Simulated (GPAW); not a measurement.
# Polarising 2H-MoOS monolayer with a field along the normal

The dipole of the cell at several fields, atoms fixed. What does the strongest field give, and what length does the slope stand for?

Set-up. GPAW 26.7.0, plane waves (500 eV), PAW setups, PBE, 12×12 mesh, a dipole layer in the vacuum; geometry relaxed without an applied field with GPAW. The cell's area is 7.70 Å², and e/ε0 = 180.95 V Å.

What came out, but for one run:

| field (V/Å) | dipole (e Å) |
| --- | --- |
| −0.2 | −0.1141 |
| −0.1 | −0.0958 |
| −0.05 | −0.0866 |
| 0.05 | −0.0683 |
| 0.1 | −0.0591 |
| 0.2 | −0.0408 |
| 0.3 | ? |

Q: What is the dipole at 0.3 V/Å?

Worked answer. A line through the 6 points has the slope α = 0.183 e Å per V/Å and the intercept p₀ = −0.0775 e Å (r.m.s. residual 1.5e−05). At 0.3 V/Å it gives p = −0.0775 + 0.183 × 0.3 = −0.0225 e Å; the run gives −0.0224 e Å, so the response stays linear to 0.2 % of the induced part. Dividing by ε0 and the area: α/(ε0 A) = 0.183 × 180.95 / 7.70 = 4.30 Å, against 2.79 Å between the outer nuclei. For a gapped layer this length is t(1 − 1/ε), so it fixes ε only once a thickness t is chosen.

Caveats: This is the electronic response alone; ions that move would add to it in polar layers. No run was spin-polarised, so magnetic states weren't tested. Layers with unlike faces were relaxed with their cell in a fully periodic cell without the dipole layer, so their atoms felt a small spurious field.

Measured cost of this study's runs, whether or not they are used above (GPAW, PBE, MoSO, 3 atoms, k-mesh 12×12), all on 1 thread of Intel Xeon Platinum 8259CL at 2.50GHz (Skylake/Cascade Lake), shared host:

| run | cutoff | runs | wall time |
| --- | --- | --- | --- |
| relaxation | 600 eV | 1 | 5 min |
| whole script | 500 eV | 8 | 39 s to 2.4 min each |
